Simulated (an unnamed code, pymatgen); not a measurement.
# From a powder pattern to the unit cell

The list is the powder pattern of one crystalline phase, taken with neutrons of λ = 2.0775 Å. It contains Te and S. Its calculated density is 4.11 g/cm³.

Simulated with pymatgen: kinematic powder neutron diffraction, constant wavelength, bound coherent scattering lengths of natural elements, Lorentz factor 1/(sin² θ cos θ), nuclear scattering alone; no thermal factor. In this Laue class inequivalent planes fall at the same angle; a line is named by one strong member, which may differ between radiations. Listed are lines of intensity 0.1 or more between 5° and 90°.

| 2θ (°) | d (Å) | I |
| --- | --- | --- |
| 19.442 | 6.1518 | 40.6 |
| 36.673 | 3.3018 | 9.5 |
| 41.838 | 2.9093 | 100.0 |
| 54.973 | 2.2506 | 81.1 |
| 60.870 | 2.0506 | 5.3 |
| 66.036 | 1.9063 | 54.4 |
| 69.565 | 1.8209 | 25.6 |
| 73.211 | 1.7420 | 41.4 |
| 77.982 | 1.6509 | 2.9 |
| 81.303 | 1.5945 | 37.0 |
| 84.973 | 1.5379 | 13.4 |

**Task.** Index the lines, give the cell and say what the absences tell of the space group.

The lines index on hexagonal axes, where 1/d² = 4(h² + hk + k²)/(3a²) + l²/c². Least squares over the listed lines gives 4/(3a²) = 0.091726 and 1/c² = 0.026424 Å⁻².

| 2θ (°) | 1/d² obs | hkl | 1/d² calc |
| --- | --- | --- | --- |
| 19.442 | 0.02642 | 001 | 0.02642 |
| 36.673 | 0.09172 | 100 | 0.09173 |
| 41.838 | 0.11815 | 011 | 0.11815 |
| 54.973 | 0.19742 | 102 | 0.19742 |
| 60.870 | 0.23782 | 003 | 0.23782 |
| 66.036 | 0.27518 | 110 | 0.27518 |
| 69.565 | 0.30160 | 111 | 0.30160 |
| 73.211 | 0.32954 | 103 | 0.32954 |
| 77.982 | 0.36690 | 200 | 0.36690 |
| 81.303 | 0.39332 | 201 | 0.39333 |
| 84.973 | 0.42279 | 004 | 0.42279 |

Cell: a = 3.8126 Å, c = 6.1518 Å; volume 77.4 Å³.

In the true structure no condition holds for general hkl: the lattice is primitive. The space group sets no further condition on zones or rows. Absences alone leave P3, P-3, P312, P321, P3m1, P31m, P-31m, P-3m1, P6, P-6, P6/m, P622, P6mm, P-6m2, P-62m and P6/mmm; intensities must choose among them.

The cell's mass is ρV/1.6605 = 192 u, which 1 × TeS2 (191.73 u each) matches.

The pattern was computed from this structure, TeS₂, P-3m1 (no. 164):

| site | atom | x | y | z |
| --- | --- | --- | --- | --- |
| 1a | Te | 0 | 0 | 0 |
| 2d | S | 1/3 | 2/3 | 0.2505 |

A made-up structure: cell and coordinates come from a r2SCAN relaxation of a made-up starting structure.

Measured cost of the runs behind these results (TeS2), all on 4 threads of Arm Neoverse V2, shared host:

| program | run | level | atoms | k-mesh | cutoff | wall time |
| --- | --- | --- | --- | --- | --- | --- |
| pymatgen | neutron powder pattern | – | – | – | – | 1.2 s |
| unnamed code | cell relaxation | r2SCAN | 3 | 8×8×5 | 500 eV | 9.7 s |

[A formula made up here can match a known compound.]
